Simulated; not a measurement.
# Converging the field response of a ZnF2 (110) film

Which settings does the induced dipole of a ZnF2 (110) film need, and which can be cut?

Method: plane-wave DFT, PBE, built-in PAW, in the first sound run; inputs show where later runs differ.

Report form: the programs' logs are mostly left out.

### 1. The structure

The cell holds 18 atoms: 12 F and 6 Zn. Its edges and angles: a = 3.134 Å, b = 6.652 Å, c = 27.274 Å, α = 90.0°, β = 90.0°, γ = 90.0°. It derives from ZnF2 (rutile ZnF2). Vacuum lies along c.

### 2. Single point, setting first choice

The first choice: the default cutoff of 420 eV, a 8×4×1 mesh, 18 Å of vacuum, 0.1 V/Å and a tight threshold. Each later run changes one input against this one; other functionals and files bring their own cutoffs.

The input, input.yaml:

```yaml
crystal:
  lattice:
    - [3.134, 0.0, 0.0]
    - [0.0, 6.6524606, 0.0]
    - [0.0, 0.0, 27.2735300728]
  atoms:
    - { symbol: F, position: [0.0, 0.5, 0.3299902864] }
    - { symbol: Zn, position: [0.0, 0.0, 0.3780418123] }
    - { symbol: Zn, position: [0.5, 0.5, 0.3780418123] }
    - { symbol: F, position: [0.5, 0.803, 0.3780418123] }
    - { symbol: F, position: [0.5, 0.197, 0.3780418123] }
    - { symbol: F, position: [0.0, 0.5, 0.4260933383] }
    - { symbol: F, position: [0.0, 0.0, 0.4519484741] }
    - { symbol: Zn, position: [0.0, 0.5, 0.5] }
    - { symbol: Zn, position: [0.5, 0.0, 0.5] }
    - { symbol: F, position: [0.5, 0.303, 0.5] }
    - { symbol: F, position: [0.5, 0.697, 0.5] }
    - { symbol: F, position: [0.0, 0.0, 0.5480515259] }
    - { symbol: F, position: [0.0, 0.5, 0.5739066617] }
    - { symbol: Zn, position: [0.0, 0.0, 0.6219581877] }
    - { symbol: Zn, position: [0.5, 0.5, 0.6219581877] }
    - { symbol: F, position: [0.5, 0.803, 0.6219581877] }
    - { symbol: F, position: [0.5, 0.197, 0.6219581877] }
    - { symbol: F, position: [0.0, 0.5, 0.6700097136] }
kpoints:
  mp_grid: { grid: [8, 4, 1] }
hamiltonian:
  xc: pbe
scf:
  occupations: { method: fixed }
  convergence: { dr2_threshold: 1.0e-10 }
efield:
  axis: 3
  dipole_correction: true
  ramp_position: 0.97
  ramp_width: 0.06
  amplitude: 0.1
output:
  write_potential: true
  write_density: true
  volumetric_format: npy
```

Run with:

```
> dft run input.yaml --threads 4 --pin off --max-ram 6144MiB --backend cpu --events-out ev --progress --plain --runs-dir out
```

Elapsed: 17 s, on 4 threads of Intel Xeon Platinum 8559C (Emerald Rapids), shared host; peak memory 1.8 GiB.

This step gave:

```
gap on the k-mesh                       : 2.415 eV
dipole along the normal                 : 0.07220 e·Å
equivalent conductor thickness p/(ε₀AE) : 6.266 Å
```

Running mean over 3.326 Å of the planar mean, with the applied field; the ramp of the sawtooth is left out. Electron's electrostatic potential energy less the highest filled level against z:

```
z (Å)  electron's electrostatic potential energy less the highest filled level (eV)
  3.5                                                                          7.03
  4.0                                                                          7.08
  4.5                                                                          7.13
  5.0                                                                          7.18
  5.5                                                                          7.23
  6.0                                                                          7.28
  6.5                                                                          7.30
  7.0                                                                          7.14
  7.5                                                                          6.56
  8.0                                                                          5.68
  8.5                                                                          3.69
  9.0                                                                          1.11
  9.5                                                                        -0.345
 10.0                                                                         -1.11
 10.5                                                                         -1.56
 11.0                                                                         -1.62
 11.5                                                                         -1.62
 12.0                                                                         -1.61
 12.5                                                                         -1.57
 13.0                                                                         -1.54
 13.5                                                                         -1.52
 14.0                                                                         -1.50
 14.5                                                                         -1.49
 15.0                                                                         -1.48
 15.5                                                                         -1.47
 16.0                                                                         -1.44
 16.5                                                                         -1.39
 17.0                                                                         -1.15
 17.5                                                                        -0.484
 18.0                                                                         0.502
 18.5                                                                          2.63
 19.0                                                                          5.26
 19.5                                                                          6.70
 20.0                                                                          7.52
 20.5                                                                          8.01
 21.0                                                                          8.14
 21.5                                                                          8.20
 22.0                                                                          8.26
 22.5                                                                          8.31
 23.0                                                                          8.36
 23.5                                                                          8.41
 24.0                                                                          8.46
```

The dipole corresponds to a conductor 6.266 Å thick.

### 3. Run, box 27.3 Å

Changes to input.yaml since step 2:

```diff
@@ -37,2 +37,4 @@
   amplitude: 0.1
+basis:
+  ecutwfc: "250 eV"
 output:
```

Wall time 7.5 s (4 threads); peak memory 1.1 GiB.

The dipole corresponds to a conductor 6.134 Å thick, -2.11 % from the first choice, at 0.44 times its CPU time.

### 4. Run, box 27.3 Å (run 2)

Changes to input.yaml since step 3:

```diff
@@ -38,3 +38,3 @@
 basis:
-  ecutwfc: "250 eV"
+  ecutwfc: "330 eV"
 output:
```

It took 11 s on 4 threads; peak memory 1.4 GiB; 44 s of CPU time.

The dipole corresponds to a conductor 6.255 Å thick, -0.17 % from the first choice, at 0.67 times its CPU time.

### 5. Run, box 27.3 Å (run 3)

Changes to input.yaml since step 4:

```diff
@@ -38,3 +38,3 @@
 basis:
-  ecutwfc: "330 eV"
+  ecutwfc: "600 eV"
 output:
```

It took 31 s on 4 threads; peak memory 2.8 GiB; 2 min of CPU time.

The dipole corresponds to a conductor 6.266 Å thick, +0.00 % from the first choice, at 1.8 times its CPU time.

### 6. Run, box 27.3 Å (run 4)

Changes to input.yaml since step 5:

```diff
@@ -25,3 +25,3 @@
 kpoints:
-  mp_grid: { grid: [8, 4, 1] }
+  mp_grid: { grid: [1, 1, 1] }
 hamiltonian:
@@ -37,4 +37,2 @@
   amplitude: 0.1
-basis:
-  ecutwfc: "600 eV"
 output:
```

Elapsed: 1.7 s, on 4 threads; peak memory 0.61 GiB; 5.2 s of CPU time.

The dipole corresponds to a conductor 6.861 Å thick, +9.49 % from the first choice, at 0.079 times its CPU time.

### 7. Single point, box 27.3 Å

Changes to input.yaml since step 6:

```diff
@@ -25,3 +25,3 @@
 kpoints:
-  mp_grid: { grid: [1, 1, 1] }
+  mp_grid: { grid: [2, 1, 1] }
 hamiltonian:
```

Wall time 2.5 s (4 threads); peak memory 0.92 GiB.

The dipole corresponds to a conductor 6.378 Å thick, +1.78 % from the first choice, at 0.13 times its CPU time.

### 8. Single point, box 27.3 Å (run 2)

Changes to input.yaml since step 7:

```diff
@@ -25,3 +25,3 @@
 kpoints:
-  mp_grid: { grid: [2, 1, 1] }
+  mp_grid: { grid: [4, 2, 1] }
 hamiltonian:
```

Elapsed: 6 s, on 4 threads; peak memory 1.3 GiB.

The dipole corresponds to a conductor 6.269 Å thick, +0.04 % from the first choice, at 0.34 times its CPU time.

### 9. Single point, box 27.3 Å (run 3)

Changes to input.yaml since step 8:

```diff
@@ -25,3 +25,3 @@
 kpoints:
-  mp_grid: { grid: [4, 2, 1] }
+  mp_grid: { grid: [16, 8, 1] }
 hamiltonian:
```

It took 54 s on 4 threads; peak memory 3 GiB; 3.5 min of CPU time.

The dipole corresponds to a conductor 6.266 Å thick, +0.00 % from the first choice, at 3.2 times its CPU time.

### 10. Single point, box 19.3 Å

The cell differs from the one that the last finished run ended in (c 27.274 → 19.274 Å).

The input, input.yaml:

```yaml
crystal:
  lattice:
    - [3.134, 0.0, 0.0]
    - [0.0, 6.6524606, 0.0]
    - [0.0, 0.0, 19.2735300728]
  atoms:
    - { symbol: F, position: [0.0, 0.5, 0.2594231561] }
    - { symbol: Zn, position: [0.0, 0.0, 0.3274197676] }
    - { symbol: Zn, position: [0.5, 0.5, 0.3274197676] }
    - { symbol: F, position: [0.5, 0.803, 0.3274197676] }
    - { symbol: F, position: [0.5, 0.197, 0.3274197676] }
    - { symbol: F, position: [0.0, 0.5, 0.3954163792] }
    - { symbol: F, position: [0.0, 0.0, 0.4320033884] }
    - { symbol: Zn, position: [0.0, 0.5, 0.5] }
    - { symbol: Zn, position: [0.5, 0.0, 0.5] }
    - { symbol: F, position: [0.5, 0.303, 0.5] }
    - { symbol: F, position: [0.5, 0.697, 0.5] }
    - { symbol: F, position: [0.0, 0.0, 0.5679966116] }
    - { symbol: F, position: [0.0, 0.5, 0.6045836208] }
    - { symbol: Zn, position: [0.0, 0.0, 0.6725802324] }
    - { symbol: Zn, position: [0.5, 0.5, 0.6725802324] }
    - { symbol: F, position: [0.5, 0.803, 0.6725802324] }
    - { symbol: F, position: [0.5, 0.197, 0.6725802324] }
    - { symbol: F, position: [0.0, 0.5, 0.7405768439] }
kpoints:
  mp_grid: { grid: [8, 4, 1] }
hamiltonian:
  xc: pbe
scf:
  occupations: { method: fixed }
  convergence: { dr2_threshold: 1.0e-10 }
efield:
  axis: 3
  dipole_correction: true
  ramp_position: 0.97
  ramp_width: 0.06
  amplitude: 0.1
output:
  write_potential: true
  write_density: true
  volumetric_format: npy
```

The job ended after 12 s (4 threads; peak memory 1.4 GiB; 47 s of CPU time).

The dipole corresponds to a conductor 6.266 Å thick, -0.00 % from the first choice, at 0.71 times its CPU time.

### 11. Run, box 23.3 Å

The cell differs from the one that the last finished run ended in (c 19.274 → 23.274 Å).

input.yaml, the sections that differ from step 10:

```yaml
crystal:
  lattice:
    - [3.134, 0.0, 0.0]
    - [0.0, 6.6524606, 0.0]
    - [0.0, 0.0, 23.2735300728]
  atoms:
    - { symbol: F, position: [0.0, 0.5, 0.3007708748] }
    - { symbol: Zn, position: [0.0, 0.0, 0.3570809719] }
    - { symbol: Zn, position: [0.5, 0.5, 0.3570809719] }
    - { symbol: F, position: [0.5, 0.803, 0.3570809719] }
    - { symbol: F, position: [0.5, 0.197, 0.3570809719] }
    - { symbol: F, position: [0.0, 0.5, 0.413391069] }
    - { symbol: F, position: [0.0, 0.0, 0.4436899029] }
    - { symbol: Zn, position: [0.0, 0.5, 0.5] }
    - { symbol: Zn, position: [0.5, 0.0, 0.5] }
    - { symbol: F, position: [0.5, 0.303, 0.5] }
    - { symbol: F, position: [0.5, 0.697, 0.5] }
    - { symbol: F, position: [0.0, 0.0, 0.5563100971] }
    - { symbol: F, position: [0.0, 0.5, 0.586608931] }
    - { symbol: Zn, position: [0.0, 0.0, 0.6429190281] }
    - { symbol: Zn, position: [0.5, 0.5, 0.6429190281] }
    - { symbol: F, position: [0.5, 0.803, 0.6429190281] }
    - { symbol: F, position: [0.5, 0.197, 0.6429190281] }
    - { symbol: F, position: [0.0, 0.5, 0.6992291252] }
# kpoints, hamiltonian, scf, efield, output: as in step 10
```

It took 15 s on 4 threads; peak memory 1.6 GiB; 58 s of CPU time.

The dipole corresponds to a conductor 6.267 Å thick, +0.00 % from the first choice, at 0.87 times its CPU time.

### 12. Single point, box 35.3 Å

The cell differs from the one that the last finished run ended in (c 23.274 → 35.274 Å).

input.yaml, the sections that differ from step 11:

```yaml
crystal:
  lattice:
    - [3.134, 0.0, 0.0]
    - [0.0, 6.6524606, 0.0]
    - [0.0, 0.0, 35.2735300728]
  atoms:
    - { symbol: F, position: [0.0, 0.5, 0.3685483129] }
    - { symbol: Zn, position: [0.0, 0.0, 0.4057018027] }
    - { symbol: Zn, position: [0.5, 0.5, 0.4057018027] }
    - { symbol: F, position: [0.5, 0.803, 0.4057018027] }
    - { symbol: F, position: [0.5, 0.197, 0.4057018027] }
    - { symbol: F, position: [0.0, 0.5, 0.4428552924] }
    - { symbol: F, position: [0.0, 0.0, 0.4628465103] }
    - { symbol: Zn, position: [0.0, 0.5, 0.5] }
    - { symbol: Zn, position: [0.5, 0.0, 0.5] }
    - { symbol: F, position: [0.5, 0.303, 0.5] }
    - { symbol: F, position: [0.5, 0.697, 0.5] }
    - { symbol: F, position: [0.0, 0.0, 0.5371534897] }
    - { symbol: F, position: [0.0, 0.5, 0.5571447076] }
    - { symbol: Zn, position: [0.0, 0.0, 0.5942981973] }
    - { symbol: Zn, position: [0.5, 0.5, 0.5942981973] }
    - { symbol: F, position: [0.5, 0.803, 0.5942981973] }
    - { symbol: F, position: [0.5, 0.197, 0.5942981973] }
    - { symbol: F, position: [0.0, 0.5, 0.6314516871] }
# kpoints, hamiltonian, scf, efield, output: as in step 11
```

The job ended after 23 s (4 threads; peak memory 2.3 GiB).

The dipole corresponds to a conductor 6.265 Å thick, -0.03 % from the first choice, at 1.4 times its CPU time.

### 13. Single point, box 27.3 Å (run 4)

The input, input.yaml:

```yaml
crystal:
  lattice:
    - [3.134, 0.0, 0.0]
    - [0.0, 6.6524606, 0.0]
    - [0.0, 0.0, 27.2735300728]
  atoms:
    - { symbol: F, position: [0.0, 0.5, 0.3299902864] }
    - { symbol: Zn, position: [0.0, 0.0, 0.3780418123] }
    - { symbol: Zn, position: [0.5, 0.5, 0.3780418123] }
    - { symbol: F, position: [0.5, 0.803, 0.3780418123] }
    - { symbol: F, position: [0.5, 0.197, 0.3780418123] }
    - { symbol: F, position: [0.0, 0.5, 0.4260933383] }
    - { symbol: F, position: [0.0, 0.0, 0.4519484741] }
    - { symbol: Zn, position: [0.0, 0.5, 0.5] }
    - { symbol: Zn, position: [0.5, 0.0, 0.5] }
    - { symbol: F, position: [0.5, 0.303, 0.5] }
    - { symbol: F, position: [0.5, 0.697, 0.5] }
    - { symbol: F, position: [0.0, 0.0, 0.5480515259] }
    - { symbol: F, position: [0.0, 0.5, 0.5739066617] }
    - { symbol: Zn, position: [0.0, 0.0, 0.6219581877] }
    - { symbol: Zn, position: [0.5, 0.5, 0.6219581877] }
    - { symbol: F, position: [0.5, 0.803, 0.6219581877] }
    - { symbol: F, position: [0.5, 0.197, 0.6219581877] }
    - { symbol: F, position: [0.0, 0.5, 0.6700097136] }
kpoints:
  mp_grid: { grid: [8, 4, 1] }
hamiltonian:
  xc: pbe
scf:
  occupations: { method: fixed }
  convergence: { dr2_threshold: 1.0e-10 }
efield:
  axis: 3
  dipole_correction: true
  ramp_position: 0.97
  ramp_width: 0.06
  amplitude: 0.005
output:
  write_potential: true
  write_density: true
  volumetric_format: npy
```

Elapsed: 17 s, on 4 threads; peak memory 1.9 GiB.

The dipole corresponds to a conductor 6.266 Å thick, -0.00 % from the first choice, at 0.99 times its CPU time.

### 14. Run, box 27.3 Å (run 5)

Changes to input.yaml since step 13:

```diff
@@ -36,3 +36,3 @@
   ramp_width: 0.06
-  amplitude: 0.005
+  amplitude: 0.03
 output:
```

Run time: 17 s. Hardware: 4 threads; peak memory 1.9 GiB; 66 s of CPU time.

The dipole corresponds to a conductor 6.266 Å thick, -0.00 % from the first choice, at 1.00 times its CPU time.

### 15. Run, box 27.3 Å (run 6)

Changes to input.yaml since step 14:

```diff
@@ -36,3 +36,3 @@
   ramp_width: 0.06
-  amplitude: 0.03
+  amplitude: 0.3
 output:
```

Run time: 18 s. Hardware: 4 threads; peak memory 1.9 GiB.

The dipole corresponds to a conductor 6.269 Å thick, +0.04 % from the first choice, at 1.1 times its CPU time.

### 16. Run, box 27.3 Å (run 7)

Changes to input.yaml since step 15:

```diff
@@ -30,3 +30,3 @@
   occupations: { method: fixed }
-  convergence: { dr2_threshold: 1.0e-10 }
+  convergence: { dr2_threshold: 0.0001 }
 efield:
@@ -36,3 +36,3 @@
   ramp_width: 0.06
-  amplitude: 0.3
+  amplitude: 0.1
 output:
```

The job ended after 15 s (4 threads; peak memory 1.8 GiB; 57 s of CPU time).

The dipole corresponds to a conductor 6.249 Å thick, -0.28 % from the first choice, at 0.86 times its CPU time.

### 17. Single point, box 27.3 Å (run 5)

Changes to input.yaml since step 16:

```diff
@@ -30,3 +30,3 @@
   occupations: { method: fixed }
-  convergence: { dr2_threshold: 0.0001 }
+  convergence: { dr2_threshold: 1.0e-06 }
 efield:
```

It took 15 s on 4 threads; peak memory 1.8 GiB.

The dipole corresponds to a conductor 6.267 Å thick, +0.01 % from the first choice, at 0.89 times its CPU time.

### 18. Run, box 27.3 Å (run 8)

Changes to input.yaml since step 17:

```diff
@@ -30,3 +30,3 @@
   occupations: { method: fixed }
-  convergence: { dr2_threshold: 1.0e-06 }
+  convergence: { dr2_threshold: 1.0e-08 }
 efield:
```

Wall time 16 s (4 threads); peak memory 1.9 GiB.

The dipole corresponds to a conductor 6.266 Å thick, -0.00 % from the first choice, at 0.93 times its CPU time.

### 19. Run, box 27.3 Å (run 9)

This step: plane-wave DFT, LDA, built-in PAW.

Changes to input.yaml since step 18:

```diff
@@ -27,6 +27,6 @@
 hamiltonian:
-  xc: pbe
+  xc: lda
 scf:
   occupations: { method: fixed }
-  convergence: { dr2_threshold: 1.0e-08 }
+  convergence: { dr2_threshold: 1.0e-10 }
 efield:
```

Wall time 18 s (4 threads); peak memory 1.8 GiB.

The dipole corresponds to a conductor 6.340 Å thick, +1.18 % from the first choice, at 1.0 times its CPU time.

(Part 1 of 2 ends here.)

[Logs are printed without paths, hosts, clocks, repeated set-up lines and the standing remarks that a program may print on its own settings, such as how far it seeks lower states.]

[Hosts, paths, dates, database ids (printed as entryN), source tags and the programs' standing remarks are cut or masked in the printed files.]

[Maps of the electrostatic potential energy from the program leave out the sawtooth potential of an applied field or a dipole correction, so their vacuum need not be flat; planar profiles and work functions include it.]
